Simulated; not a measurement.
# Minibands of CdSe/CdS superlattices, part 2 of 3

How do the layer thicknesses change the gap of CdSe/CdS? The crystals are CdSe zinc blende(001) and CdS zinc blende(001), on a common net of side 4.384 Å (+0.0 % and +4.4 % against typed lattice constants near PBE's). Layer spacings come from each crystal relaxed along the normal on that net, and the joins take bond lengths estimated from both crystals. The stacks are then relaxed. The first steps treat the bulk crystals alone. r2SCAN has lattice constants of its own, so the true strain differs.

r2SCAN DFT, plane waves, PAW files (the session's first sound run).

So far, gap on the k-mesh (eV): step 3 (the bulk crystal and its band edges, strain 0, crystal CdSe zinc blende(001)) 0.973; step 5 (the bulk crystal and its band edges, strain 0.0438, crystal CdS zinc blende(001)) 1.27; step 7 (band edges of the superlattice, atomic layers of each crystal 2×2, k-mesh 6×6×4) 1.10.

### Step 8. Minibands and complex bands along the stacking, atomic layers of each crystal 2×2, k-mesh 6×6×4

This step: r2SCAN DFT, plane waves, PAW files; complex bands by layer matching along the plane's normal.

The whole cell is now the period, so open channels are minibands and Im kz is the decay through the stack.

The input, input.yaml:

```yaml
crystal:
  lattice:
    - [4.384, 0.0, 0.0]
    - [0.0, 4.384, 0.0]
    - [0.0, 0.0, 5.6886883729]
  atoms:
    - { symbol: Se, position: [0.5, 0.0, -0.0046191755] }
    - { symbol: Cd, position: [0.5, 0.5, 0.2584045469] }
    - { symbol: S, position: [0.0, 0.5, 0.4953759812] }
    - { symbol: Cd, position: [0.0, 0.0, 0.73237457] }
kpoints:
  mp_grid: { grid: [6, 6, 4] }
scf:
  occupations: { method: fixed }
  max_iter: 120
hamiltonian:
  xc: r2scan
output:
  eigenvalues: true
  transmission:
    leads: [[0, 0]]
    kpoints: [[0.0, 0.0], [0.5, 0.0]]
    e_range: [-1.5, 2.6]
    de: 0.06
```

Launch:

```sh
$ dft run input.yaml --threads 4 --pin off --max-ram 10240MiB --backend cpu --events-out ev --progress --plain --runs-dir out
```

Elapsed: 16 s, on 4 threads of Arm Neoverse V2, shared host; peak memory 0.96 GiB; 61 s of CPU time.

Numbers from this step:

- decay constant at the filling level, zone centre: 0.09168 Å⁻¹
- decay constant at the filling level, slowest listed point: 0.0917 Å⁻¹

Lower lead, k parallel (0, 0); values up to 1.5 1/Å, a degenerate pair printed once or twice; energies at which all values exceed this have no row. Table of Im kz of the slowest decaying states by energy, zero at the highest filled level on the SCF mesh:

```
energy (eV)  decay 1 (Å⁻¹)  decay 2 (Å⁻¹)  decay 3 (Å⁻¹)  decay 4 (Å⁻¹)
      -1.50           1.12           1.34           1.45              -
      -1.32         0.0878           1.11           1.33           1.44
      -1.20         0.0903           1.10           1.32           1.43
      -1.02         0.0393           1.01           1.14           1.31
      -0.84          0.959           1.14           1.30           1.46
      -0.66          0.920           1.13           1.29           1.49
      -0.54          0.898           1.11           1.28              -
      -0.36          0.868           1.09           1.27              -
      -0.18         0.0321          0.841           1.06           1.26
      -0.06          0.163          0.823           1.04           1.25
       0.00        0.00158          0.196          0.815           1.03
       0.12         0.0583          0.248          0.798           1.02
       0.30         0.0825          0.305          0.774          0.986
       0.48         0.0912          0.349          0.751          0.957
       0.60         0.0911          0.374          0.735          0.937
       0.78         0.0824          0.405          0.713          0.906
       0.96         0.0598          0.432          0.690          0.875
       1.14          0.454          0.667          0.843           1.17
       1.26          0.468          0.651          0.821           1.16
       1.44          0.486          0.627          0.788           1.14
       1.62          0.501          0.602          0.754           1.13
       1.74          0.510          0.585          0.731           1.12
       1.92          0.522          0.558          0.695           1.11
       2.10          0.530          0.533          0.658           1.09
       2.28          0.499          0.541          0.620           1.08
       2.40          0.476          0.546          0.593           1.06
       2.58          0.439          0.552          0.552           1.05
```

Lower lead, k parallel (0, 0). Table of Re kz of states that move upwards by energy, zero at the highest filled level on the SCF mesh:

```
energy (eV)  channel 1 (Å⁻¹)  channel 2 (Å⁻¹)  channel 3 (Å⁻¹)
      -1.50           -0.369            0.522            0.522
      -1.32           -0.330                -                -
      -1.14           -0.291                -                -
      -0.90           -0.464           -0.464           -0.241
      -0.72           -0.379           -0.379           -0.203
      -0.54           -0.297           -0.297           -0.165
      -0.36           -0.202           -0.202           -0.126
      -0.12          -0.0657                -                -
       0.00                -                -                -
       0.06                -                -                -
       0.24                -                -                -
       0.42                -                -                -
       0.66                -                -                -
       0.84                -                -                -
       1.02                -                -                -
       1.20           0.0573                -                -
       1.44            0.114                -                -
       1.62            0.149                -                -
       1.80            0.182                -                -
       1.98            0.213                -                -
       2.22            0.254                -                -
       2.40            0.285                -                -
       2.58            0.316                -                -
```

Lower lead, k parallel (0.5, 0); values up to 1.5 1/Å, a degenerate pair printed once or twice; energies at which all values exceed this have no row. The Im kz of the slowest decaying states by energy, zero at the highest filled level on the SCF mesh:

```
energy (eV)  decay 1 (Å⁻¹)  decay 2 (Å⁻¹)  decay 3 (Å⁻¹)  decay 4 (Å⁻¹)
     -1.380          0.481          0.726           1.33           1.34
     -1.200          0.364          0.651           1.28           1.29
     -1.020          0.542          0.587           1.24           1.24
     -0.780          0.689           1.19           1.19              -
     -0.600         0.0780          0.103          0.448          0.731
     -0.420          0.156          0.167          0.561          0.759
     -0.180          0.213          0.218          0.634          0.785
      0.000          0.243          0.244          0.667          0.798
      0.180          0.263          0.265          0.690          0.807
      0.420          0.281          0.287          0.711          0.815
      0.600          0.290          0.299          0.721          0.818
      0.780          0.296          0.308          0.728          0.819
      1.020          0.298          0.315          0.734          0.819
      1.200          0.297          0.316          0.735          0.816
      1.380          0.292          0.315          0.735          0.813
      1.620          0.280          0.309          0.733          0.807
      1.800          0.267          0.300          0.730          0.793
      1.980          0.250          0.289          0.725          0.770
      2.220          0.219          0.267          0.717          0.739
      2.400          0.186          0.245          0.710          0.717
```

At the listed wavevectors the last open channel is at -0.06 eV and the next at +1.14 eV on the grid. At +0.54 eV, the grid energy nearest the filling level (the middle of the gap on the SCF mesh), the slowest state at the listed wavevectors decays with κ = 0.0917 Å⁻¹, its amplitude falling by e over 11 Å.

### Step 9. Relaxing the interfaces, stack CdSe 8 / CdS 4, atomic layers of each crystal 8×4

This step: r2SCAN DFT, plane waves, PAW files.

System of this step: CdSe (8) / CdS (4). The cell holds 12 atoms: 4 Se, 6 Cd and 2 S. Cell: a = 4.384 Å, b = 4.384 Å, c = 17.414 Å, α = 90.0°, β = 90.0°, γ = 90.0°. Regions: 0: CdSe, 8 atoms (4 Se and 4 Cd); 1: CdS, 4 atoms (2 S and 2 Cd). The structure's axis is c.

The input, input.yaml:

```yaml
crystal:
  lattice:
    - [4.384, 0.0, 0.0]
    - [0.0, 4.384, 0.0]
    - [0.0, 0.0, 17.4140759501]
  atoms:
    - { symbol: Se, position: [0.5, 0.0, 0.0] }
    - { symbol: Cd, position: [0.5, 0.5, 0.086578668] }
    - { symbol: Se, position: [0.0, 0.5, 0.173157336] }
    - { symbol: Cd, position: [0.0, 0.0, 0.259736004] }
    - { symbol: Se, position: [0.5, 0.0, 0.346314672] }
    - { symbol: Cd, position: [0.5, 0.5, 0.43289334] }
    - { symbol: Se, position: [0.0, 0.5, 0.519472008] }
    - { symbol: Cd, position: [0.0, 0.0, 0.606050676] }
    - { symbol: S, position: [0.5, 0.0, 0.6797066769] }
    - { symbol: Cd, position: [0.5, 0.5, 0.7566347489] }
    - { symbol: S, position: [0.0, 0.5, 0.8335628209] }
    - { symbol: Cd, position: [0.0, 0.0, 0.9104908928] }
kpoints:
  mp_grid: { grid: [6, 6, 2] }
scf:
  occupations: { method: fixed }
  max_iter: 120
hamiltonian:
  xc: r2scan
output:
  eigenvalues: false
  forces: true
relax:
  f_tol: 0.02
  max_steps: 40
```

The job ended after 2.1 min (4 threads; peak memory 2.1 GiB; 8.4 min of CPU time).

Step by step:

```
step  energy less that of the first step (eV)  largest force component (eV/Å)
   1                                   0.0000                          0.2370
   2                                  -0.0085                          0.1897
   3                                  -0.0141                          0.0072
   4                                  -0.0141                          0.0071
```

Forces are held to the 4 operations that the run works with; a distortion that breaks them can't arise in this run.

The atoms that moved most (Å):

```
atom     dx     dy      dz  length
Cd12  0.000  0.000   0.043   0.043
Cd10  0.000  0.000   0.038   0.038
 S11  0.000  0.000   0.037   0.037
  S9  0.000  0.000   0.037   0.037
 Cd8  0.000  0.000  -0.027   0.027
 Se7  0.000  0.000  -0.021   0.021
 Cd2  0.000  0.000  -0.020   0.020
 Se3  0.000  0.000  -0.019   0.019
```

Final coordinates:

```cif
data_structure
_symmetry_space_group_name_H-M 'P 1'
_symmetry_Int_Tables_number 1
_cell_length_a 4.3840
_cell_length_b 4.3840
_cell_length_c 17.4141
_cell_angle_alpha 90.000
_cell_angle_beta 90.000
_cell_angle_gamma 90.000
_cell_volume 334.69
loop_
_atom_site_label
_atom_site_type_symbol
_atom_site_fract_x
_atom_site_fract_y
_atom_site_fract_z
_atom_site_occupancy
Se1 Se 0.50000 0.00000 0.99915 1
Cd2 Cd 0.50000 0.50000 0.08546 1
Se3 Se 0.00000 0.50000 0.17206 1
Cd4 Cd 0.00000 0.00000 0.25865 1
Se5 Se 0.50000 0.00000 0.34527 1
Cd6 Cd 0.50000 0.50000 0.43189 1
Se7 Se 0.00000 0.50000 0.51824 1
Cd8 Cd 0.00000 0.00000 0.60453 1
S9 S 0.50000 0.00000 0.68185 1
Cd10 Cd 0.50000 0.50000 0.75880 1
S11 S 0.00000 0.50000 0.83572 1
Cd12 Cd 0.00000 0.00000 0.91298 1
```

Numbers from this step:

```
free energy  : -73342.4686 eV
Fermi energy : 6.659 eV
```

The largest force component on a free atom ends at 0.0071 eV/Å.

### Step 10. Band edges of the superlattice, atomic layers of each crystal 8×4, k-mesh 6×6×2

Another period, with its own band edges.

The input, input.yaml:

```yaml
crystal:
  lattice:
    - [4.384, 0.0, 0.0]
    - [0.0, 4.384, 0.0]
    - [0.0, 0.0, 17.4140759501]
  atoms:
    - { symbol: Se, position: [0.5, 0.0, -0.0008487997] }
    - { symbol: Cd, position: [0.5, 0.5, 0.085457257] }
    - { symbol: Se, position: [0.0, 0.5, 0.1720569234] }
    - { symbol: Cd, position: [0.0, 0.0, 0.2586543993] }
    - { symbol: Se, position: [0.5, 0.0, 0.3452674351] }
    - { symbol: Cd, position: [0.5, 0.5, 0.4318925561] }
    - { symbol: Se, position: [0.0, 0.5, 0.5182435169] }
    - { symbol: Cd, position: [0.0, 0.0, 0.6045277573] }
    - { symbol: S, position: [0.5, 0.0, 0.6818516676] }
    - { symbol: Cd, position: [0.5, 0.5, 0.758797799] }
    - { symbol: S, position: [0.0, 0.5, 0.8357153164] }
    - { symbol: Cd, position: [0.0, 0.0, 0.912982015] }
kpoints:
  mp_grid: { grid: [6, 6, 2] }
  band_path: { path: [VBM, CBM], npoints: 24 }
scf:
  occupations: { method: fixed }
  max_iter: 120
hamiltonian:
  xc: r2scan
output:
  eigenvalues: true
  write_potential: true
  write_density: true
  volumetric_format: npy
```

The job ended after 4.8 min (4 threads; peak memory 2.7 GiB).

This step gave:

| Quantity | Value |
| --- | --- |
| gap on the k-mesh | 1.066 eV |
| gap on path | 1.066 eV, by band count; negative where bands overlap |

Levels at VBM (eV): -7.97, -7.94, -7.94, -7.93, -7.93, -7.92, -7.91, -7.86, -7.86, -7.75, -7.75, -7.75, -7.73, -7.73, -7.72, -7.70, -7.69, -7.66, -7.58, -7.56, -7.27, -3.74, -3.06, -2.98, -2.17, -2.17, -1.60, -1.60, -1.57, -1.57, -1.53, -1.53, -0.80, -0.80, -0.61, -0.61, -0.12, -0.12, 0.00, 1.07.

The searched edges give 1.07 eV, as on the mesh.

For the gap on the k-mesh, step 7 gave 1.10 eV; this run, with 12 atoms and atomic layers of each crystal 8×4, gives 1.07 eV.

### Step 11. Minibands and complex bands along the stacking, atomic layers of each crystal 8×4, k-mesh 6×6×2

This step: r2SCAN DFT, plane waves, PAW files; complex bands by layer matching along the plane's normal.

input.yaml: that of step 10 with these lines changed.

```diff
@@ -20,3 +20,2 @@
   mp_grid: { grid: [6, 6, 2] }
-  band_path: { path: [VBM, CBM], npoints: 24 }
 scf:
@@ -28,4 +27,6 @@
   eigenvalues: true
-  write_potential: true
-  write_density: true
-  volumetric_format: npy
+  transmission:
+    leads: [[0, 0]]
+    kpoints: [[0.0, 0.0], [0.5, 0.0]]
+    e_range: [-1.5, 2.57]
+    de: 0.06
```

Wall time 74 s (4 threads); peak memory 2.2 GiB.

This step gave:

- decay constant at the filling level, zone centre: 0.08694 Å⁻¹
- decay constant at the filling level, slowest listed point: 0.0869 Å⁻¹

Lower lead, k parallel (0, 0); values up to 1.0349 1/Å, a degenerate pair printed once or twice; energies at which all values exceed this have no row. The Im kz of the slowest decaying states by energy, zero at the highest filled level on the SCF mesh:

```
energy (eV)  decay 1 (Å⁻¹)  decay 2 (Å⁻¹)  decay 3 (Å⁻¹)  decay 4 (Å⁻¹)
    -1.0200              -              -              -              -
    -0.7800         0.0217         0.0217          0.984              -
    -0.4800          0.918              -              -              -
    -0.2400         0.0601         0.0601          0.875              -
     0.0000        0.00137          0.163          0.163          0.838
     0.2400         0.0735          0.267          0.267          0.803
     0.4800         0.0867          0.331          0.331          0.769
     0.7200         0.0809          0.378          0.378          0.736
     1.0200         0.0348          0.423          0.423          0.696
     1.2600          0.450          0.450          0.663          0.835
     1.5000          0.473          0.629          0.792              -
     1.7400          0.492          0.593          0.748              -
     1.9800          0.507          0.555          0.701              -
     2.2200          0.513          0.518          0.653              -
     2.5200          0.453          0.529          0.589              -
```

Lower lead, k parallel (0, 0). Table of Re kz of states that move upwards by energy, zero at the highest filled level on the SCF mesh:

```
energy (eV)  channel 1 (Å⁻¹)  channel 2 (Å⁻¹)  channel 3 (Å⁻¹)
      -1.50          0.00609           0.0445           0.0445
      -1.32           0.0437            0.126            0.126
      -1.14           0.0807                -                -
      -0.90          -0.0694          -0.0694            0.129
      -0.72            0.167                -                -
      -0.54           -0.160           0.0578           0.0579
      -0.36           -0.122                -                -
      -0.18           -0.151           -0.150          -0.0796
       0.00                -                -                -
       0.06                -                -                -
       0.24                -                -                -
       0.42                -                -                -
       0.60                -                -                -
       0.78                -                -                -
       0.96                -                -                -
       1.20           0.0642                -                -
       1.38            0.105                -                -
       1.56            0.140                -                -
       1.74            0.174                -                -
       1.92           -0.160                -                -
       2.16           -0.119                -                -
       2.34          -0.0882                -                -
       2.52          -0.0578                -                -
```

Lower lead, k parallel (0.5, 0); values up to 1.0349 1/Å, a degenerate pair printed once or twice; energies at which all values exceed this have no row. The Im kz of the slowest decaying states by energy, zero at the highest filled level on the SCF mesh:

```
energy (eV)  decay 1 (Å⁻¹)  decay 2 (Å⁻¹)  decay 3 (Å⁻¹)  decay 4 (Å⁻¹)
     -1.380          0.645          0.650              -              -
     -1.200          0.596          0.600              -              -
     -1.020          0.580          0.581              -              -
     -0.780          0.168          0.186              -              -
     -0.600         0.0935         0.0938          0.575          0.575
     -0.420          0.159          0.159          0.652          0.653
     -0.180          0.209          0.210          0.706          0.706
      0.000          0.235          0.236          0.731          0.731
      0.180          0.255          0.256          0.748          0.748
      0.420          0.274          0.275          0.763          0.763
      0.600          0.283          0.284          0.770          0.770
      0.780          0.290          0.291          0.774          0.775
      1.020          0.293          0.294          0.777          0.777
      1.200          0.293          0.294          0.777          0.777
      1.380          0.289          0.290          0.775          0.776
      1.620          0.279          0.280          0.771          0.771
      1.800          0.268          0.269          0.767          0.767
      1.980          0.253          0.255          0.761          0.761
      2.220          0.226          0.228          0.752          0.752
      2.400          0.198          0.200          0.745          0.745
```

At the listed wavevectors the last open channel is at -0.06 eV and the next at +1.08 eV on the grid. At +0.54 eV, the grid energy nearest the filling level (the middle of the gap on the SCF mesh), the slowest state at the listed wavevectors decays with κ = 0.0869 Å⁻¹, its amplitude falling by e over 12 Å.

### Step 12. Relaxation, stack CdSe 2 / CdS 8, atomic layers of each crystal 2×8

This step: r2SCAN DFT, plane waves, PAW files.

System of this step: CdSe (2) / CdS (8). The cell holds 10 atoms: 1 Se, 5 Cd and 4 S. Its edges and angles: a = 4.384 Å, b = 4.384 Å, c = 14.072 Å, α = 81.0°, β = 81.0°, γ = 90.0°. Regions: 0: CdSe, 2 atoms (1 Se and 1 Cd); 1: CdS, 8 atoms (4 S and 4 Cd). The structure's axis is c.

The input, input.yaml:

```yaml
crystal:
  lattice:
    - [4.384, 0.0, 0.0]
    - [0.0, 4.384, 0.0]
    - [2.192, 2.192, 13.726476099]
  atoms:
    - { symbol: Se, position: [0.5, 0.0, 0.0] }
    - { symbol: Cd, position: [0.445081043, 0.445081043, 0.1098379139] }
    - { symbol: S, position: [-0.1016407516, 0.3983592484, 0.2032815031] }
    - { symbol: Cd, position: [-0.1504381005, -0.1504381005, 0.300876201] }
    - { symbol: S, position: [0.3007645506, -0.1992354494, 0.3984708989] }
    - { symbol: Cd, position: [0.2519672016, 0.2519672016, 0.4960655968] }
    - { symbol: S, position: [-0.2968301473, 0.2031698527, 0.5936602946] }
    - { symbol: Cd, position: [-0.3456274962, -0.3456274962, 0.6912549925] }
    - { symbol: S, position: [0.1055751548, -0.3944248452, 0.7888496904] }
    - { symbol: Cd, position: [0.0567778059, 0.0567778059, 0.8864443882] }
kpoints:
  mp_grid: { grid: [6, 6, 2] }
scf:
  occupations: { method: fixed }
  max_iter: 120
hamiltonian:
  xc: r2scan
output:
  eigenvalues: false
  forces: true
relax:
  f_tol: 0.02
  max_steps: 40
```

The job ended after 99 s (4 threads; peak memory 1.6 GiB; 6.5 min of CPU time).

The steps of the relaxation:

```
step  energy less that of the first step (eV)  largest force component (eV/Å)
   1                                   0.0000                          0.2612
   2                                  -0.0087                          0.2326
   3                                  -0.0150                          0.0260
   4                                  -0.0151                          0.0046
```

The atoms that moved most (Å):

```
atom     dx     dy      dz  length
 Cd2  0.000  0.000  -0.051   0.051
 Se1  0.000  0.000  -0.043   0.043
Cd10  0.000  0.000   0.017   0.017
 Cd4  0.000  0.000   0.016   0.016
  S3  0.000  0.000   0.014   0.014
  S5  0.000  0.000   0.012   0.012
 Cd6  0.000  0.000   0.012   0.012
  S7  0.000  0.000   0.009   0.009
```

The largest force component on a free atom ends at 0.0046 eV/Å.

[end of part 2 of 3]

[Logs are printed without paths, hosts, clocks, repeated set-up lines and the standing remarks that a program may print on its own settings, such as how far it seeks lower states.]

[Hosts, paths, dates, database ids (printed as entryN), source tags and the programs' standing remarks are cut or masked in the printed files.]
